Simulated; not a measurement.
# Cl on Au(111): change of the work function, part 2 of 5

Wanted: Δφ(θ) for Cl/Au(111), starting from the fcc site.

Plane-wave DFT, PBE, built-in PAW.

So far, work function, upper face (eV): step 2 (the clean slab) 5.16.

### 3. The covered slab, k-mesh 4×4×1, coverage 0.111 ML

System of this step: Cl/Au(111). The cell holds 37 atoms: 36 Au and 1 Cl. Its edges and angles: a = 8.655 Å, b = 8.655 Å, c = 27.155 Å, α = 90.0°, β = 90.0°, γ = 60.0°. Vacuum lies along c.

The clean slab as it ended is repeated in the plane and the adsorbate is set on one face; the cell's size fixes the coverage, and the k-mesh shrinks with it to keep the sampling density about even. Adsorbate and upper layers relax, since the dipole depends on the height.

input.yaml

```yaml
crystal:
  lattice:
    - [8.6549870016, 0.0, 0.0]
    - [4.3274935008, 7.4954386128, 0.0]
    - [0.0, 0.0, 27.1550443199]
  atoms:
    - { symbol: Au, position: [0.0, 0.0, 0.3314301348] }
    - { symbol: Au, position: [0.1111111111, 0.1111111111, 0.4181760473] }
    - { symbol: Au, position: [0.2222222222, 0.2222222222, 0.507920168] }
    - { symbol: Au, position: [0.0, 0.0, 0.5999654877] }
    - { symbol: Au, position: [0.0, 0.3333333333, 0.3314301348] }
    - { symbol: Au, position: [0.1111111111, 0.4444444444, 0.4181760473] }
    - { symbol: Au, position: [0.2222222222, 0.5555555556, 0.507920168] }
    - { symbol: Au, position: [0.0, 0.3333333333, 0.5999654877] }
    - { symbol: Au, position: [0.0, 0.6666666667, 0.3314301348] }
    - { symbol: Au, position: [0.1111111111, 0.7777777778, 0.4181760473] }
    - { symbol: Au, position: [0.2222222222, 0.8888888889, 0.507920168] }
    - { symbol: Au, position: [0.0, 0.6666666667, 0.5999654877] }
    - { symbol: Au, position: [0.3333333333, 0.0, 0.3314301348] }
    - { symbol: Au, position: [0.4444444444, 0.1111111111, 0.4181760473] }
    - { symbol: Au, position: [0.5555555556, 0.2222222222, 0.507920168] }
    - { symbol: Au, position: [0.3333333333, 0.0, 0.5999654877] }
    - { symbol: Au, position: [0.3333333333, 0.3333333333, 0.3314301348] }
    - { symbol: Au, position: [0.4444444444, 0.4444444444, 0.4181760473] }
    - { symbol: Au, position: [0.5555555556, 0.5555555556, 0.507920168] }
    - { symbol: Au, position: [0.3333333333, 0.3333333333, 0.5999654877] }
    - { symbol: Au, position: [0.3333333333, 0.6666666667, 0.3314301348] }
    - { symbol: Au, position: [0.4444444444, 0.7777777778, 0.4181760473] }
    - { symbol: Au, position: [0.5555555556, 0.8888888889, 0.507920168] }
    - { symbol: Au, position: [0.3333333333, 0.6666666667, 0.5999654877] }
    - { symbol: Au, position: [0.6666666667, 0.0, 0.3314301348] }
    - { symbol: Au, position: [0.7777777778, 0.1111111111, 0.4181760473] }
    - { symbol: Au, position: [0.8888888889, 0.2222222222, 0.507920168] }
    - { symbol: Au, position: [0.6666666667, 0.0, 0.5999654877] }
    - { symbol: Au, position: [0.6666666667, 0.3333333333, 0.3314301348] }
    - { symbol: Au, position: [0.7777777778, 0.4444444444, 0.4181760473] }
    - { symbol: Au, position: [0.8888888889, 0.5555555556, 0.507920168] }
    - { symbol: Au, position: [0.6666666667, 0.3333333333, 0.5999654877] }
    - { symbol: Au, position: [0.6666666667, 0.6666666667, 0.3314301348] }
    - { symbol: Au, position: [0.7777777778, 0.7777777778, 0.4181760473] }
    - { symbol: Au, position: [0.8888888889, 0.8888888889, 0.507920168] }
    - { symbol: Au, position: [0.6666666667, 0.6666666667, 0.5999654877] }
    - { symbol: Cl, position: [0.1111111111, 0.1111111111, 0.6685698652] }
kpoints:
  mp_grid: { grid: [4, 4, 1] }
hamiltonian:
  xc: pbe
scf:
  occupations: { method: fermi_dirac, width: 0.1 }
  convergence: { dr2_threshold: 1.0e-08 }
efield:
  axis: 3
  dipole_correction: true
  ramp_position: 0.97
  ramp_width: 0.06
relax:
  f_tol: 0.02
  max_steps: 60
  constraints:
    - { sites: [0, 1, 4, 5, 8, 9, 12, 13, 16, 17, 20, 21, 24, 25, 28, 29, 32, 33] }
output:
  bader: true
  write_potential: true
  write_density: true
  volumetric_format: npy
```

Command:

```sh
$ dft run input.yaml --threads 4 --pin off --max-ram 12288MiB --backend cpu --events-out ev --progress --plain --runs-dir out
```

Numbers of over 12 decimals in the logs are rounded to 6 here.

Log:

```text
[...]
Crystal: 37 atoms, lattice volume = 1761.627 Å³
Basis set: ecut = 420 eV, 34453 PW (Γ), exchange–correlation on 120×120×384 points (8 copies of the dense FFT grid, shifted against one another)
Bands: 415, of which v1, the nominal top of the filled ones, is band 346 counted from 1 (345 counted from 0)
Symmetry: 6 space group operations
[...]
k-points: 4 of 16 (time reversal used)
[...]
SCF iter   1: F=—  HF=-474450.063773 eV  |F-HF|=—  |Δ(HF+E_count)|=         —  Δρ=2.36e-3  dr2=1.58e0  ethr=1.77e-3  p=-0.099 e·Å  D=-1.02e-2 V/Å  ΔV_dip=0.28 eV  dr2_dipole=1.67e-1  V_vac-E_F(+/−)=4.89/4.61 eV  ⟨swp⟩=7.0  Hψ=6536  notcnv=0  defer=164
[...]
SCF iter  10: F=-474450.056125 eV  HF=-474450.056125 eV  |F-HF|=4.38e-8  |Δ(HF+E_count)|=   1.44e-7  Δρ=2.80e-7  dr2=2.37e-9  ethr=1.45e-12  p=-0.041 e·Å  D=-4.20e-3 V/Å  ΔV_dip=0.11 eV  dr2_dipole=8.18e-13  V_vac-E_F(+/−)=5.24/5.12 eV  ⟨swp⟩=10.0  Hψ=10488  notcnv=0
SCF 1 converged in 10 iterations: F = -474450.056125 eV  dr2 = 2.37e-9
[...]
relax step   1: F+E_penalty+E_count = -474450.05612517 eV  Δ(F+E_penalty+E_count) = +0.000e0 eV  max|allowed force component| = 1.889e0 eV/Å  Δτ_max = 0.0000 Å  (10 SCF iters, accepted)
[...]
SCF iter   9: F=-474450.280180 eV  HF=-474450.280180 eV  |F-HF|=1.53e-8  |Δ(HF+E_count)|=   4.56e-8  Δρ=3.02e-7  dr2=1.48e-9  ethr=1.45e-12  p=-0.102 e·Å  D=-1.05e-2 V/Å  ΔV_dip=0.29 eV  dr2_dipole=1.11e-11  V_vac-E_F(+/−)=5.41/5.12 eV  ⟨swp⟩=9.8  Hψ=10522  notcnv=0
SCF 2 converged in 9 iterations: F = -474450.280180 eV  dr2 = 1.48e-9
relax step   2: F+E_penalty+E_count = -474450.28018029 eV  Δ(F+E_penalty+E_count) = -2.241e-1 eV  max|allowed force component| = 3.948e-1 eV/Å  Δτ_max = 0.1353 Å  (9 SCF iters, accepted)
SCF iter   1: F=—  HF=-474450.367856 eV  |F-HF|=—  |Δ(HF+E_count)|=         —  Δρ=1.18e-3  dr2=3.56e-2  ethr=8.51e-5  p=-0.102 e·Å  D=-1.05e-2 V/Å  ΔV_dip=0.29 eV  dr2_dipole=7.51e-3  V_vac-E_F(+/−)=5.41/5.13 eV  ⟨swp⟩=4.5  Hψ=3341  notcnv=0  defer=188
[...]
SCF iter   9: F=-474450.364027 eV  HF=-474450.364027 eV  |F-HF|=1.14e-8  |Δ(HF+E_count)|=   4.73e-8  Δρ=1.62e-7  dr2=9.15e-10  ethr=1.45e-12  p=-0.128 e·Å  D=-1.32e-2 V/Å  ΔV_dip=0.36 eV  dr2_dipole=2.54e-11  V_vac-E_F(+/−)=5.48/5.12 eV  ⟨swp⟩=9.0  Hψ=10022  notcnv=0
SCF 3 converged in 9 iterations: F = -474450.364027 eV  dr2 = 9.15e-10
relax step   3: F+E_penalty+E_count = -474450.36402706 eV  Δ(F+E_penalty+E_count) = -8.385e-2 eV  max|allowed force component| = 2.120e-1 eV/Å  Δτ_max = 0.0650 Å  (9 SCF iters, accepted)
[...]
relax step   4: F+E_penalty+E_count = -474450.37252368 eV  Δ(F+E_penalty+E_count) = -8.497e-3 eV  max|allowed force component| = 5.076e-2 eV/Å  Δτ_max = 0.0478 Å  (7 SCF iters, accepted)
SCF iter   1: F=—  HF=-474450.370750 eV  |F-HF|=—  |Δ(HF+E_count)|=         —  Δρ=1.59e-4  dr2=1.80e-3  ethr=2.07e-6  p=-0.151 e·Å  D=-1.55e-2 V/Å  ΔV_dip=0.42 eV  dr2_dipole=4.55e-4  V_vac-E_F(+/−)=5.54/5.12 eV  ⟨swp⟩=2.8  Hψ=2977  notcnv=0  defer=187
[...]
SCF iter   7: F=-474450.372907 eV  HF=-474450.372907 eV  |F-HF|=2.62e-9  |Δ(HF+E_count)|=   3.44e-8  Δρ=1.30e-7  dr2=7.73e-10  ethr=1.45e-12  p=-0.159 e·Å  D=-1.63e-2 V/Å  ΔV_dip=0.44 eV  dr2_dipole=1.66e-10  V_vac-E_F(+/−)=5.56/5.12 eV  ⟨swp⟩=9.0  Hψ=9611  notcnv=0
SCF 5 converged in 7 iterations: F = -474450.372907 eV  dr2 = 7.73e-10
[...]
relax step   5: F+E_penalty+E_count = -474450.37290705 eV  Δ(F+E_penalty+E_count) = -3.834e-4 eV  max|allowed force component| = 5.514e-3 eV/Å  Δτ_max = 0.0166 Å  (7 SCF iters, accepted)
NSCF: frozen V_eff on 4 k-points
[...]
WARN: The output density's exchange-correlation potential varies sharply where the density is thin. Do not read a vacuum level from v_tot or v_xc, or from such a field of the output density. On a cell that repeats whose density bears no net charge and no dipole along the vacuum's axis use v_es (v_loc + v_h of the components); under efield.dipole_correction with no amplitude use v_es + v_field, which holds any externa [...]
SCF converged after 7 iterations
Free energy (F): -474450.372907 eV
[...]
Internal energy: -474449.883954 eV  (E = F + TS)
E sigma→0 (E₀):  -474450.128430 eV
Entropy (-TS):   -0.488954 eV (-13.215 meV/atom)
Fermi energy:    3.806686 eV
Dipole field:    D = -0.016289 V/Å  (p = -0.158581 e·Å, saw-weighted, corrected)
Work function:   Φ+ = 5.5638 eV   Φ− = 5.1214 eV
[...]
--- Forces (eV/Å), atoms counted from 1 ---
  atom   1  Au    -0.01433678    -0.00827735    -0.49507233
  atom   2  Au    -0.00000000     0.00000000     0.48092613
  atom   3  Au     0.00031662     0.00018280    -0.00042355
  atom   4  Au     0.00108932     0.00062892     0.00206152
  atom   5  Au     0.00000000     0.01655469    -0.49507233
  atom   6  Au    -0.01260318    -0.02467888     0.45319119
  atom   7  Au    -0.00046409     0.00026794     0.00060296
  atom   8  Au    -0.00000000    -0.00125783     0.00206152
  atom   9  Au     0.00005691    -0.00003286    -0.44893852
  atom  10  Au     0.01507094     0.02325411     0.45319119
  atom  11  Au     0.00000000    -0.00036560    -0.00042355
  atom  12  Au     0.00010738    -0.00006200    -0.00061067
  atom  13  Au     0.01433678    -0.00827735    -0.49507233
  atom  14  Au    -0.02767412     0.00142476     0.45319119
  atom  15  Au     0.00000000    -0.00053588     0.00060296
  atom  16  Au    -0.00108932     0.00062892     0.00206152
  atom  17  Au     0.00203521     0.00117503    -0.47402650
  atom  18  Au    -0.00000000    -0.00000000     0.42490024
  atom  19  Au     0.00046409     0.00026794     0.00060296
  atom  20  Au     0.00041982     0.00024238     0.00024566
  atom  21  Au     0.00000000    -0.00235006    -0.47402650
  atom  22  Au    -0.01507094     0.02325411     0.45319119
  atom  23  Au     0.00026355    -0.00015216    -0.00010190
  atom  24  Au    -0.00000000    -0.00048476     0.00024566
  atom  25  Au     0.00000000     0.00006572    -0.44893852
  atom  26  Au     0.02767412     0.00142476     0.45319119
  atom  27  Au    -0.00031662     0.00018280    -0.00042355
  atom  28  Au     0.00000000     0.00012399    -0.00061067
  atom  29  Au    -0.00203521     0.00117503    -0.47402650
  atom  30  Au     0.01260318    -0.02467888     0.45319119
  atom  31  Au    -0.00000000     0.00030433    -0.00010190
  atom  32  Au    -0.00041982     0.00024238     0.00024566
  atom  33  Au    -0.00005691    -0.00003286    -0.44893852
  atom  34  Au    -0.00000000    -0.00000000     0.62933932
  atom  35  Au    -0.00026355    -0.00015216    -0.00010190
  atom  36  Au    -0.00010738    -0.00006200    -0.00061067
  atom  37  Cl     0.00000000    -0.00000000    -0.00551409
  max |Σ_I F_I| component: 8.74e-6 eV/Å
--- Band table (eV) ---
  k-point 0: bands = [... 342 lower, 2.0907, 2.7115, 3.0307, 3.0307, 3.0341, 3.3053, 3.3053, 3.5471, ... 65 higher]
  k-point 1: bands = [... 342 lower, 2.7348, 2.8849, 2.9336, 3.0036, 3.4195, 3.9842, 4.0512, 4.3387, ... 65 higher]
  k-point 2: bands = [... 342 lower, 3.7766, 3.7874, 3.7884, 3.8098, 3.9187, 4.3273, 4.3740, 4.3939, ... 65 higher]
  k-point 3: bands = [... 342 lower, 3.7910, 3.7949, 3.8006, 3.9765, 4.0124, 4.1536, 4.2239, 4.3620, ... 65 higher]
--- Relaxed structure (5 steps of the walk, 5 accepted, 0 SCFs on fresh bases) ---
  F+E_penalty+E_count = -474450.37290705 eV   max|allowed force component| = 5.514e-3 eV/Å
  atoms:
    - { symbol: Au, position: [1.111111328069972e-11, 1.1111113280699722e-11, 0.331430] }
    - { symbol: Au, position: [0.111111, 0.111111, 0.418176] }
    - { symbol: Au, position: [0.221777, 0.221777, 0.508539] }
    - { symbol: Au, position: [-0.00449188, -0.00449188, 0.599407] }
    - { symbol: Au, position: [1.1111084274872951e-11, 0.333333, 0.331430] }
    - { symbol: Au, position: [0.111111, 0.444444, 0.418176] }
    - { symbol: Au, position: [0.221627, 0.555853, 0.507179] }
    - { symbol: Au, position: [-0.00449188, 0.342317, 0.599407] }
    - { symbol: Au, position: [-2.2222224060897133e-11, 0.666667, 0.331430] }
    - { symbol: Au, position: [0.111111, 0.777778, 0.418176] }
    - { symbol: Au, position: [0.221777, 0.889779, 0.508539] }
    - { symbol: Au, position: [0.000312034, 0.666511, 0.599940] }
    - { symbol: Au, position: [0.333333, 1.1111113280699722e-11, 0.331430] }
    - { symbol: Au, position: [0.444444, 0.111111, 0.418176] }
    - { symbol: Au, position: [0.555853, 0.221627, 0.507179] }
    - { symbol: Au, position: [0.342317, -0.00449188, 0.599407] }
    - { symbol: Au, position: [0.333333, 0.333333, 0.331430] }
    - { symbol: Au, position: [0.444444, 0.444444, 0.418176] }
    - { symbol: Au, position: [0.555853, 0.555853, 0.507179] }
    - { symbol: Au, position: [0.334757, 0.334757, 0.598364] }
    - { symbol: Au, position: [0.333333, 0.666667, 0.331430] }
    - { symbol: Au, position: [0.444444, 0.777778, 0.418176] }
    - { symbol: Au, position: [0.554449, 0.889442, 0.508389] }
    - { symbol: Au, position: [0.334757, 0.663819, 0.598364] }
    - { symbol: Au, position: [0.666667, -2.2222204306928902e-11, 0.331430] }
    - { symbol: Au, position: [0.777778, 0.111111, 0.418176] }
    - { symbol: Au, position: [0.889779, 0.221777, 0.508539] }
    - { symbol: Au, position: [0.666511, 0.000312034, 0.599940] }
    - { symbol: Au, position: [0.666667, 0.333333, 0.331430] }
    - { symbol: Au, position: [0.777778, 0.444444, 0.418176] }
    - { symbol: Au, position: [0.889442, 0.554449, 0.508389] }
    - { symbol: Au, position: [0.663819, 0.334757, 0.598364] }
    - { symbol: Au, position: [0.666667, 0.666667, 0.331430] }
    - { symbol: Au, position: [0.777778, 0.777778, 0.418176] }
    - { symbol: Au, position: [0.889442, 0.889442, 0.508389] }
    - { symbol: Au, position: [0.666511, 0.666511, 0.599940] }
    - { symbol: Cl, position: [0.111111, 0.111111, 0.676165] }
--- Bader charges: 37 sites ---
  site symbol  charge [e]  shift [e]
     0     Au     -0.0246     0.0000
     1     Au      0.0303     0.0000
     2     Au      0.0172     0.0000
     3     Au      0.0749     0.0000
     4     Au     -0.0246     0.0000
     5     Au      0.0270     0.0000
     6     Au      0.0211     0.0000
     7     Au      0.0750     0.0000
     8     Au     -0.0224     0.0000
     9     Au      0.0270     0.0000
    10     Au      0.0172     0.0000
    11     Au     -0.0103     0.0000
    12     Au     -0.0246     0.0000
    13     Au      0.0270     0.0000
    14     Au      0.0211     0.0000
    15     Au      0.0750     0.0000
    16     Au     -0.0239     0.0000
    17     Au      0.0311     0.0000
    18     Au      0.0211     0.0000
    19     Au     -0.0051     0.0000
    20     Au     -0.0239     0.0000
    21     Au      0.0270     0.0000
    22     Au      0.0206     0.0000
    23     Au     -0.0052     0.0000
    24     Au     -0.0224     0.0000
    25     Au      0.0270     0.0000
    26     Au      0.0172     0.0000
    27     Au     -0.0103     0.0000
    28     Au     -0.0239     0.0000
    29     Au      0.0270     0.0000
    30     Au      0.0206     0.0000
    31     Au     -0.0051     0.0000
    32     Au     -0.0224     0.0000
    33     Au      0.0307     0.0000
    34     Au      0.0206     0.0000
    35     Au     -0.0103     0.0000
    36     Cl     -0.3968     0.0001
  estimated error of the sums over rays = 3.2e-4 e
```

The job ended after 8.5 min (4 threads of Arm Neoverse V2, shared host; peak memory 9.6 GiB).

This run has no spin polarisation although its electron count is odd.

The steps of the relaxation:

```tsv
step	energy less that of the first step (eV)	largest force component (eV/Å)
1	0.0000	1.8889
2	-0.2241	0.3948
3	-0.3079	0.2120
4	-0.3164	0.0508
5	-0.3168	0.0055
```

Forces are held to the 6 operations that the run works with; a distortion that breaks them can't arise in this run.

The atoms that moved most (Å):

```tsv
atom	dx	dy	dz	length
Cl37	0.000	0.000	0.206	0.206
Au8	0.000	0.067	-0.015	0.069
Au4	-0.058	-0.034	-0.015	0.069
Au16	0.058	-0.034	-0.015	0.069
Au32	-0.018	0.011	-0.043	0.048
Au20	0.018	0.011	-0.043	0.048
Au24	0.000	-0.021	-0.043	0.048
Au19	0.004	0.002	-0.020	0.021
```

Final coordinates:

```
Au Cl
1.0
     8.65499    0.00000    0.00000
     4.32749    7.49544    0.00000
     0.00000    0.00000   27.15504
Au Cl
36 1
Cartesian
  0.0000 0.0000 9.0000
  1.4425 0.8328 11.3556
  2.8792 1.6623 13.8094
  -0.0583 -0.0337 16.2769
  1.4425 2.4985 9.0000
  2.8850 3.3313 11.3556
  4.3236 4.1664 13.7725
  1.4425 2.5658 16.2769
  2.8850 4.9970 9.0000
  4.3275 5.8298 11.3556
  5.7700 6.6693 13.8094
  2.8870 4.9958 16.2914
  2.8850 0.0000 9.0000
  4.3275 0.8328 11.3556
  5.7700 1.6612 13.7725
  2.9433 -0.0337 16.2769
  4.3275 2.4985 9.0000
  5.7700 3.3313 11.3556
  7.2164 4.1664 13.7725
  4.3460 2.5092 16.2486
  5.7700 4.9970 9.0000
  7.2125 5.8298 11.3556
  8.6478 6.6668 13.8053
  5.7700 4.9756 16.2486
  5.7700 0.0000 9.0000
  7.2125 0.8328 11.3556
  8.6608 1.6623 13.8094
  5.7700 0.0023 16.2914
  7.2125 2.4985 9.0000
  8.6550 3.3313 11.3556
  10.0975 4.1558 13.8053
  7.1940 2.5092 16.2486
  8.6550 4.9970 9.0000
  10.0975 5.8298 11.3556
  11.5472 6.6668 13.8053
  8.6530 4.9958 16.2914
  1.4425 0.8328 18.3613
```

Numbers from this step:

```
energy at zero smearing        : -474450.1284 eV
work function, upper face      : 5.564 eV
work function, lower face      : 5.121 eV
dipole along the normal        : -0.1586 e·Å
step between the vacuum levels : 0.4423 eV
```

Running mean over 2.356 Å of the planar mean; the ramp of the sawtooth is left out. Table of electron's electrostatic potential energy less the Fermi level by z:

```tsv
z (Å)	electron's electrostatic potential energy less the Fermi level (eV)
3.5	5.12
4.0	5.12
4.5	5.12
5.0	5.12
5.5	5.11
6.0	5.06
6.5	4.87
7.0	4.04
7.5	1.09
8.0	-3.45
8.5	-7.08
9.0	-8.29
9.5	-8.56
10.0	-8.65
10.5	-8.70
11.0	-8.72
11.5	-8.66
12.0	-8.26
12.5	-7.97
13.0	-8.10
13.5	-8.50
14.0	-8.50
14.5	-7.90
15.0	-7.51
15.5	-7.72
16.0	-8.21
16.5	-7.94
17.0	-5.95
17.5	-1.91
18.0	2.06
18.5	3.93
19.0	4.51
19.5	4.98
20.0	5.37
20.5	5.53
21.0	5.56
21.5	5.56
22.0	5.56
22.5	5.56
23.0	5.56
23.5	5.56
24.0	5.56
```

The relaxation took 5 steps and lowered the energy by 0.32 eV; the largest force on the free atoms ends at 0.0055 eV/Å.

The covered face has 5.56 eV, +0.40 eV against the clean one; the bare back face has moved by +0.03 eV, a measure of how thin the slab is.

[end of part 2 of 5]

[Logs are printed without paths, hosts, clocks, repeated set-up lines and the standing remarks that a program may print on its own settings, such as how far it seeks lower states.]

[Hosts, paths, dates, database ids (printed as entryN), source tags and the programs' standing remarks are cut or masked in the printed files.]

[Maps of the electrostatic potential energy from the program leave out the sawtooth potential of an applied field or a dipole correction, so their vacuum need not be flat; planar profiles and work functions include it.]
